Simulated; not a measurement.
## I(V) of Pt(100) / 1 layer LiH / Pt(100)

Wanted: I(V), the biased transmission and the potential profile of Pt(100) / 1 layer LiH / Pt(100).

Program: an electronic-structure code. Level of theory: plane-wave DFT, PBE+D3(BJ), PAW files; relaxation of a short slab with its lowest layers held; PAW set soft_1, in the first sound run; inputs show where later runs differ. Results are calculated unless marked as measured.

### 1. Set-up

The cell holds 10 atoms: 8 Pt, 1 H and 1 Li. Cell: a = 2.773 Å, b = 2.773 Å, c = 30.639 Å, α = 90.0°, β = 90.0°, γ = 90.0°. It derives from LiH and Pt. Vacuum lies along c.

### 2. Relaxation of a short slab

The distances at the junction aren't known in advance. A short slab of four layers a side finds them cheaply; its lowest layers are held. D3(BJ) dispersion is added in case the barrier binds weakly; it also acts between the metal's atoms, where it tends to overbind.

The input, input.yaml:

```yaml
crystal:
  lattice:
    - [2.7731313745, 0.0, 0.0]
    - [0.0, 2.7731313745, 0.0]
    - [0.0, 0.0, 30.6385313745]
  atoms:
    - { symbol: Pt, position: [0.5, 0.5, 0.1958318408] }
    - { symbol: Pt, position: [0.0, 0.0, 0.2598329503] }
    - { symbol: Pt, position: [0.5, 0.5, 0.3238340598] }
    - { symbol: Pt, position: [0.0, 0.0, 0.3878351692] }
    - { symbol: H, position: [0.0, 0.0, 0.4510420398] }
    - { symbol: Li, position: [0.5, 0.5, 0.4510420398] }
    - { symbol: Pt, position: [0.0, 0.0, 0.5142489104] }
    - { symbol: Pt, position: [0.5, 0.5, 0.5782500198] }
    - { symbol: Pt, position: [0.0, 0.0, 0.6422511293] }
    - { symbol: Pt, position: [0.5, 0.5, 0.7062522387] }
kpoints:
  mp_grid: { grid: [9, 9, 1] }
hamiltonian:
  xc: pbe
  dispersion: d3bj
  pseudopotentials: { kind: paw, paw: { folder: soft_1 } }
scf:
  occupations: { method: fermi_dirac, width: 0.1 }
relax:
  f_tol: 0.03
  max_steps: 80
  constraints: [{ sites: [0, 1] }]
output:
  write_potential: true
  write_density: true
  volumetric_format: npy
```

On the command line:

```console
$ dft run input.yaml --threads 4 --pin off --max-ram 15360MiB --backend cpu --events-out ev --progress --plain --runs-dir out
```

Numbers of over 12 decimals in the logs are rounded to 6 here.

The program printed:

```text
Warning: crystal.symmetry: narrowed to the stabiliser of the relax constraints — unitary ops 16 → 8; lowered at sites 0, 1, 8, 9 (the operations that carried what is held of a site onto what its image site leaves free; the constrained walk keeps no symmetry that its constraints do not admit)
Engine: dft, aarch64-unknown-linux-gnu
Pseudopotentials: kind: paw
Pseudopotential: Pt, paw, valence charge 18, recommended cutoff 420 eV (normal), soft_1/Pt.paw
Pseudopotential: H, paw, valence charge 1, recommended cutoff 420 eV (normal), soft_1/H.paw
Pseudopotential: Li, paw, valence charge 3, recommended cutoff 420 eV (normal), soft_1/Li.paw
Functional definition: PBE
  parameter kappa = 0.804
  parameter beta = 0.066725
  exchange = pbe_x(kappa = kappa, mu = beta*pi^2/3)
  correlation = pbe_c(beta = beta)
Crystal: 10 atoms, lattice volume = 235.618 Å³
Basis set: ecut = 420 eV, 4691 PW (Γ), exchange–correlation on 40×40×432 points (8 copies of the dense FFT grid, shifted against one another)
Bands: 89, of which v1, the nominal top of the filled ones, is band 74 counted from 1 (73 counted from 0)
Symmetry: 8 space group operations
k-points: 15 of 81
Non-local potential: Pt, projectors of the file, l = 0: 3, l = 1: 2, l = 2: 2, l = 3: 1
Non-local potential: H, projectors of the file, l = 0: 2, l = 1: 1
Non-local potential: Li, projectors of the file, l = 0: 3, l = 1: 2, l = 2: 1
PAW form: soft (Blöchl's): semilocal exchange-correlation on the pseudo side does not see the compensation charge
PAW one-centre angular grid: Pt, 590 points (default); XC on 64 Gauss nodes
PAW one-centre angular grid: H, 110 points (default); XC on 64 Gauss nodes
PAW one-centre angular grid: Li, 110 points (default); XC on 96 Gauss nodes
Initial density: superposition of atomic densities (neutral atoms: chi_scale 0, normalization atom)
Initial wavefunctions: pseudopotential atomic-orbital guess
Functional: x = pbe(κ = 0.804, μ = 0.219515), c = pbe(β = 0.066725)
SCF iter   1: F=—  HF=-100428.910500 eV  |F-HF|=—  |Δ(HF+E_count)|=         —  Δρ=7.69e-2  dr2=5.54e1  ethr=3.10e-3  ⟨swp⟩=7.7  Hψ=5534  notcnv=0  defer=15
preconditioner: auto → LDOS  [metal: Δε(μ)=0.008 eV  Ē_g=7.358 eV  σ=0.100 eV  W_gap=0.02  n_scr=68 (ndim 8)  ℏωp=21.9 eV  f_vac=0.388  D(μ)=11.81/eV (n_scr^D=104)  β→1.0]
SCF iter   2: F=—  HF=-100426.740572 eV  |F-HF|=—  |Δ(HF+E_count)|=    2.17e0  Δρ=6.33e-2  dr2=1.22e1  ethr=3.10e-3  ⟨swp⟩=3.4  Hψ=3546  notcnv=0  defer=43
SCF iter   3: F=—  HF=-100423.795010 eV  |F-HF|=—  |Δ(HF+E_count)|=    2.95e0  Δρ=1.67e-2  dr2=1.95e0  ethr=3.10e-3  ⟨swp⟩=2.7  Hψ=2701  notcnv=0  defer=59
SCF iter   4: F=—  HF=-100423.580613 eV  |F-HF|=—  |Δ(HF+E_count)|=   2.14e-1  Δρ=5.66e-3  dr2=5.45e-1  ethr=1.31e-3  ⟨swp⟩=2.1  Hψ=2250  notcnv=0  defer=54
SCF iter   5: F=—  HF=-100423.547418 eV  |F-HF|=—  |Δ(HF+E_count)|=   3.32e-2  Δρ=3.05e-3  dr2=7.90e-2  ethr=3.68e-4  ⟨swp⟩=1.9  Hψ=1824  notcnv=0  defer=54
SCF iter   6: F=—  HF=-100423.542962 eV  |F-HF|=—  |Δ(HF+E_count)|=   4.46e-3  Δρ=9.15e-4  dr2=1.04e-2  ethr=5.34e-5  ⟨swp⟩=1.9  Hψ=1662  notcnv=0  defer=54
SCF iter   7: F=—  HF=-100423.543085 eV  |F-HF|=—  |Δ(HF+E_count)|=   1.23e-4  Δρ=4.16e-4  dr2=2.41e-3  ethr=7.04e-6  ⟨swp⟩=1.9  Hψ=1527  notcnv=0  defer=54
SCF iter   8: F=—  HF=-100423.543079 eV  |F-HF|=—  |Δ(HF+E_count)|=   6.56e-6  Δρ=1.72e-4  dr2=2.87e-4  ethr=1.63e-6  ⟨swp⟩=2.0  Hψ=1415  notcnv=0  defer=54
SCF iter   9: F=—  HF=-100423.543069 eV  |F-HF|=—  |Δ(HF+E_count)|=   9.92e-6  Δρ=7.59e-5  dr2=3.03e-5  ethr=1.94e-7  ⟨swp⟩=1.8  Hψ=1593  notcnv=0  defer=54
SCF iter  10: F=-100423.543061 eV  HF=-100423.543070 eV  |F-HF|=9.07e-6  |Δ(HF+E_count)|=   1.05e-6  Δρ=3.72e-5  dr2=1.01e-5  ethr=1.52e-8  ⟨swp⟩=12.5  Hψ=11390  notcnv=0
SCF 1 converged in 10 iterations: F = -100423.543061 eV  dr2 = 1.01e-5
  Residual-converged pass: ⟨swp⟩=1.0  Hψ=1395  notcnv=0  max |occ|·‖R‖ = 7.1e-9 eV (tolerance 1.0e-8 eV)  dr2=1.01e-5  dr2_onsite=1.49e-7  max |Δocc| = 7.1e-11
  greatest PAW one-centre occupation: 1.000 electrons in one spin orbital (limit 2), on the Pt atom at site 2 (counted from 0), in its partial waves of l = 0
relax step   1: F+E_penalty+E_count = -100423.54306079 eV  Δ(F+E_penalty+E_count) = +0.000e0 eV  max|allowed force component| = 1.359e0 eV/Å  Δτ_max = 0.0000 Å  (10 SCF iters, dr2 threshold 2.25e-5 eV, accepted)
Initial density: handed on by an earlier stage of this run
Initial wavefunctions: those handed on with the density
iter 1 solved again at ethr=1.05e-3 eV; its pass at ethr=3.10e-3 eV (dr2=1.56e0 eV) is discarded
SCF iter   1: F=—  HF=-100423.734827 eV  |F-HF|=—  |Δ(HF+E_count)|=         —  Δρ=1.22e-2  dr2=1.57e0  ethr=1.05e-3  ⟨swp⟩=1.0  Hψ=5127  notcnv=0  defer=43
preconditioner: auto → LDOS  [metal: Δε(μ)=0.016 eV  Ē_g=7.661 eV  σ=0.100 eV  W_gap=0.04  n_scr=68 (ndim 8)  ℏωp=21.9 eV  f_vac=0.388  D(μ)=12.11/eV (n_scr^D=104)  β→1.0]
SCF iter   2: F=—  HF=-100423.696415 eV  |F-HF|=—  |Δ(HF+E_count)|=   3.84e-2  Δρ=3.00e-3  dr2=9.17e-2  ethr=1.05e-3  ⟨swp⟩=2.0  Hψ=1691  notcnv=0  defer=43
SCF iter   3: F=—  HF=-100423.696345 eV  |F-HF|=—  |Δ(HF+E_count)|=   6.99e-5  Δρ=2.35e-3  dr2=4.13e-2  ethr=6.19e-5  ⟨swp⟩=2.1  Hψ=2219  notcnv=0  defer=56
SCF iter   4: F=—  HF=-100423.688885 eV  |F-HF|=—  |Δ(HF+E_count)|=   7.46e-3  Δρ=7.36e-4  dr2=6.90e-3  ethr=2.79e-5  ⟨swp⟩=2.9  Hψ=2318  notcnv=0  defer=58
SCF iter   5: F=—  HF=-100423.688140 eV  |F-HF|=—  |Δ(HF+E_count)|=   7.45e-4  Δρ=2.62e-4  dr2=8.86e-4  ethr=4.66e-6  ⟨swp⟩=2.3  Hψ=1862  notcnv=0  defer=58
SCF iter   6: F=-100423.688063 eV  HF=-100423.688147 eV  |F-HF|=8.43e-5  |Δ(HF+E_count)|=   6.86e-6  Δρ=9.01e-5  dr2=9.08e-5  ethr=6.76e-8  ⟨swp⟩=12.3  Hψ=13644  notcnv=0
SCF 2 converged in 6 iterations: F = -100423.688063 eV  dr2 = 9.08e-5
  Residual-converged pass: ⟨swp⟩=1.0  Hψ=1395  notcnv=0  max |occ|·‖R‖ = 7.0e-9 eV (tolerance 1.0e-8 eV)  dr2=9.08e-5  dr2_onsite=7.99e-7  max |Δocc| = 5.9e-11
  greatest PAW one-centre occupation: 1.000 electrons in one spin orbital (limit 2), on the Pt atom at site 8 (counted from 0), in its partial waves of l = 0
relax step   2: F+E_penalty+E_count = -100423.68806263 eV  Δ(F+E_penalty+E_count) = -1.450e-1 eV  max|allowed force component| = 7.461e-1 eV/Å  Δτ_max = 0.1947 Å  (6 SCF iters, dr2 threshold 1.00e-4 eV, accepted)
iter 1 solved again at ethr=2.04e-3 eV; its pass at ethr=3.10e-3 eV (dr2=3.02e0 eV) is discarded
SCF iter   1: F=—  HF=-100423.808947 eV  |F-HF|=—  |Δ(HF+E_count)|=         —  Δρ=1.33e-2  dr2=3.00e0  ethr=2.04e-3  ⟨swp⟩=1.1  Hψ=5139  notcnv=0  defer=40
preconditioner: auto → LDOS  [metal: Δε(μ)=0.013 eV  Ē_g=7.745 eV  σ=0.100 eV  W_gap=0.03  n_scr=68 (ndim 8)  ℏωp=21.9 eV  f_vac=0.393  D(μ)=12.78/eV (n_scr^D=114)  β→1.0]
SCF iter   2: F=—  HF=-100423.769180 eV  |F-HF|=—  |Δ(HF+E_count)|=   3.98e-2  Δρ=5.23e-3  dr2=1.92e-1  ethr=2.03e-3  ⟨swp⟩=2.0  Hψ=1567  notcnv=0  defer=40
SCF iter   3: F=—  HF=-100423.752186 eV  |F-HF|=—  |Δ(HF+E_count)|=   1.70e-2  Δρ=3.15e-3  dr2=7.32e-2  ethr=1.30e-4  ⟨swp⟩=2.5  Hψ=2427  notcnv=0  defer=46
SCF iter   4: F=—  HF=-100423.742476 eV  |F-HF|=—  |Δ(HF+E_count)|=   9.71e-3  Δρ=6.91e-4  dr2=4.11e-3  ethr=4.95e-5  ⟨swp⟩=2.0  Hψ=1969  notcnv=0  defer=46
SCF iter   5: F=—  HF=-100423.742104 eV  |F-HF|=—  |Δ(HF+E_count)|=   3.72e-4  Δρ=3.19e-4  dr2=1.71e-3  ethr=2.78e-6  ⟨swp⟩=2.7  Hψ=2090  notcnv=0  defer=58
SCF iter   6: F=—  HF=-100423.742065 eV  |F-HF|=—  |Δ(HF+E_count)|=   3.88e-5  Δρ=1.72e-4  dr2=3.01e-4  ethr=1.16e-6  ⟨swp⟩=1.0  Hψ=1277  notcnv=0  defer=58
SCF iter   7: F=—  HF=-100423.742052 eV  |F-HF|=—  |Δ(HF+E_count)|=   1.30e-5  Δρ=7.28e-5  dr2=3.92e-5  ethr=2.04e-7  ⟨swp⟩=1.4  Hψ=1345  notcnv=0  defer=58
SCF iter   8: F=-100423.742045 eV  HF=-100423.742053 eV  |F-HF|=7.97e-6  |Δ(HF+E_count)|=   1.14e-6  Δρ=3.15e-5  dr2=9.04e-6  ethr=2.35e-8  ⟨swp⟩=12.5  Hψ=12306  notcnv=0
SCF 3 converged in 8 iterations: F = -100423.742045 eV  dr2 = 9.04e-6
  Residual-converged pass: ⟨swp⟩=1.0  Hψ=1395  notcnv=0  max |occ|·‖R‖ = 7.1e-9 eV (tolerance 1.0e-8 eV)  dr2=9.04e-6  dr2_onsite=9.55e-8  max |Δocc| = 8.6e-11
relax step   3: F+E_penalty+E_count = -100423.74204522 eV  Δ(F+E_penalty+E_count) = -5.398e-2 eV  max|allowed force component| = 1.119e-1 eV/Å  Δτ_max = 0.1692 Å  (8 SCF iters, dr2 threshold 3.48e-5 eV, accepted)
SCF iter   1: F=—  HF=-100423.744113 eV  |F-HF|=—  |Δ(HF+E_count)|=         —  Δρ=1.23e-3  dr2=1.78e-2  ethr=1.80e-4  ⟨swp⟩=2.8  Hψ=2363  notcnv=0  defer=61
preconditioner: auto → LDOS  [metal: Δε(μ)=0.016 eV  Ē_g=7.758 eV  σ=0.100 eV  W_gap=0.04  n_scr=68 (ndim 8)  ℏωp=21.9 eV  f_vac=0.393  D(μ)=12.81/eV (n_scr^D=114)  β→1.0]
SCF iter   2: F=—  HF=-100423.743830 eV  |F-HF|=—  |Δ(HF+E_count)|=   2.83e-4  Δρ=5.59e-4  dr2=1.53e-3  ethr=1.20e-5  ⟨swp⟩=2.0  Hψ=2102  notcnv=0  defer=61
SCF iter   3: F=—  HF=-100423.743548 eV  |F-HF|=—  |Δ(HF+E_count)|=   2.82e-4  Δρ=2.50e-4  dr2=5.53e-4  ethr=1.03e-6  ⟨swp⟩=2.9  Hψ=2610  notcnv=0  defer=61
SCF iter   4: F=—  HF=-100423.743481 eV  |F-HF|=—  |Δ(HF+E_count)|=   6.67e-5  Δρ=8.78e-5  dr2=5.91e-5  ethr=3.73e-7  ⟨swp⟩=2.0  Hψ=1749  notcnv=0  defer=61
SCF iter   5: F=—  HF=-100423.743493 eV  |F-HF|=—  |Δ(HF+E_count)|=   1.18e-5  Δρ=3.99e-5  dr2=1.68e-5  ethr=3.99e-8  ⟨swp⟩=2.1  Hψ=1991  notcnv=0  defer=61
SCF iter   6: F=—  HF=-100423.743493 eV  |F-HF|=—  |Δ(HF+E_count)|=   2.26e-7  Δρ=2.19e-5  dr2=3.82e-6  ethr=1.14e-8  ⟨swp⟩=1.7  Hψ=1405  notcnv=0  defer=61
SCF iter   7: F=—  HF=-100423.743493 eV  |F-HF|=—  |Δ(HF+E_count)|=   1.10e-7  Δρ=8.82e-6  dr2=7.35e-7  ethr=2.58e-9  ⟨swp⟩=1.7  Hψ=1624  notcnv=0  defer=61
SCF iter   8: F=—  HF=-100423.743493 eV  |F-HF|=—  |Δ(HF+E_count)|=   7.25e-8  Δρ=3.91e-6  dr2=2.16e-7  ethr=4.97e-10  ⟨swp⟩=1.7  Hψ=1476  notcnv=0  defer=61
SCF iter   9: F=-100423.743493 eV  HF=-100423.743493 eV  |F-HF|=3.38e-9  |Δ(HF+E_count)|=   3.19e-8  Δρ=1.39e-6  dr2=1.51e-8  ethr=6.76e-11  ⟨swp⟩=10.1  Hψ=9297  notcnv=0
SCF 4 converged in 9 iterations: F = -100423.743493 eV  dr2 = 1.51e-8
relax step   4: F+E_penalty+E_count = -100423.74349283 eV  Δ(F+E_penalty+E_count) = -1.448e-3 eV  max|allowed force component| = 3.186e-3 eV/Å  Δτ_max = 0.0170 Å  (9 SCF iters, accepted)
NSCF: frozen V_eff on 15 k-points
the band table was solved once a step of the walk had ended and its energy, with any forces and stress, was formed, with the checks that follow a solve (6626 applications of the Hamiltonian). They found nothing against the state; the energy, forces and stress were not computed again (output.eigenvalues in the input reference)
WARN: The input density's exchange-correlation potential varies sharply where the density is thin. Do not read a vacuum level from v_tot or v_xc, or from such a field of the output density. On a cell that repeats whose density bears no net charge and no dipole along the vacuum's axis use v_es (v_loc + v_h of the components); under efield.dipole_correction with no amplitude use v_es + v_field, which holds any external [...]
SCF converged after 9 iterations
Free energy (F): -100423.743493 eV
Harris-Foulkes:  -100423.743493 eV  (|F-HF|=3.38e-9)
Internal energy: -100423.343559 eV  (E = F + TS)
E sigma→0 (E₀):  -100423.543526 eV
Entropy (-TS):   -0.399933 eV (-39.993 meV/atom)
Fermi energy:    9.627376 eV
--- Per-component energies (eV) ---
  E_band       = -3029.501608
  E_kinetic    = 4806.034619
  E_local      = -237646.260865  (includes V_loc(G=0)·N_el)
  E_nonlocal   = 1612.349297
  E_hartree    = 116475.256088
  E_xc         = -1875.373170
  E_vxc        = -2192.428404  (∫ρ·V_xc dr)
  E_paw        = -75896.127817  (= ΣΔE_a)
  E_vpaw       = -2559.746185  (= ΣTr[D̂ρ^β])
  E_aug_tail   = 0.008452  (compensation charges beyond the density's cutoff)
  E_ewald      = 92106.402096
  E_disp       = -5.632260  (pairwise vdW)
  E_smearing   = -0.399933  (= −TS)
  E_closure    = -0.000000  (closes the sum)
  Σ components = -100423.743493   (vs F -100423.743493, Δ=0.00e0)
--- Forces (eV/Å), atoms counted from 1 ---
  atom   1  Pt     0.00000000     0.00000000     0.13124969
  atom   2  Pt    -0.00000000     0.00000000    -0.13793924
  atom   3  Pt    -0.00000000     0.00000000     0.00318649
  atom   4  Pt     0.00000000     0.00000000     0.00148282
  atom   5  H     -0.00000000     0.00000000     0.00011679
  atom   6  Li     0.00000000     0.00000000    -0.00062051
  atom   7  Pt     0.00000000     0.00000000    -0.00226047
  atom   8  Pt     0.00000000     0.00000000     0.00197123
  atom   9  Pt    -0.00000000     0.00000000     0.00178306
  atom  10  Pt     0.00000000     0.00000000     0.00102532
  max |Σ_I F_I| component: 4.83e-6 eV/Å
--- Band table (eV; the first three rows and the last of 15) ---
  k-point 0: bands = [... 70 lower, 8.8557, 8.8776, 9.3856, 9.3946, 9.7243, 9.7329, 9.7606, 9.7606, ... 11 higher]
  k-point 1: bands = [... 70 lower, 9.0424, 9.0676, 9.0782, 9.1194, 9.1689, 9.5456, 9.5565, 9.7886, ... 11 higher]
  k-point 2: bands = [... 70 lower, 8.7048, 8.7554, 8.8580, 8.9086, 9.4982, 9.5006, 9.5328, 9.8226, ... 11 higher]
  k-point 14: bands = [... 70 lower, 10.1335, 10.3888, 10.4106, 10.9742, 11.9374, 12.0426, 12.6286, 13.5798, ... 11 higher]
--- Relaxed structure (4 steps of the walk, 4 accepted, 0 SCFs on fresh bases) ---
  F+E_penalty+E_count = -100423.74349283 eV   max|allowed force component| = 3.186e-3 eV/Å
  atoms:
    - { symbol: Pt, position: [0.5, 0.5, 0.195832] }
    - { symbol: Pt, position: [0.0, 0.0, 0.25983295029] }
    - { symbol: Pt, position: [0.5, 0.5, 0.324285] }
    - { symbol: Pt, position: [0, 0.0, 0.390394] }
    - { symbol: H, position: [0, 0.0, 0.448431] }
    - { symbol: Li, position: [0.5, 0.5, 0.448439] }
    - { symbol: Pt, position: [0, 0.0, 0.506469] }
    - { symbol: Pt, position: [0.5, 0.5, 0.572576] }
    - { symbol: Pt, position: [0, 0.0, 0.637066] }
    - { symbol: Pt, position: [0.5, 0.5, 0.700471] }
```

Wall time 41 s (4 threads of Arm Neoverse V1, shared host); peak memory 0.82 GiB; 2.7 min of CPU time.

The steps of the relaxation:

```
step  energy less that of the first step (eV)  largest force component (eV/Å)
   1                                   0.0000                          1.3589
   2                                  -0.1450                          0.7461
   3                                  -0.1990                          0.1119
   4                                  -0.2004                          0.0032
```

The atoms that moved most (Å):

```
atom     dx     dy      dz  length
 Pt7  0.000  0.000  -0.238   0.238
Pt10  0.000  0.000  -0.177   0.177
 Pt8  0.000  0.000  -0.174   0.174
 Pt9  0.000  0.000  -0.159   0.159
  H5  0.000  0.000  -0.080   0.080
 Li6  0.000  0.000  -0.080   0.080
 Pt4  0.000  0.000   0.078   0.078
 Pt3  0.000  0.000   0.014   0.014
```

This step gave:

```
free energy             : -100423.7435 eV
energy at zero smearing : -100423.5435 eV
Fermi energy            : 9.627 eV
```

The largest force component on a free atom ends at 0.0032 eV/Å, under the tolerance of 0.03, after 4 steps.

(Continued in part 2 of 2.)

[Logs are printed without paths, hosts, clocks, repeated set-up lines and the standing remarks that a program may print on its own settings, such as how far it seeks lower states.]

[Hosts, paths, dates, database ids (printed as entryN), source tags and the programs' standing remarks are cut or masked in the printed files.]
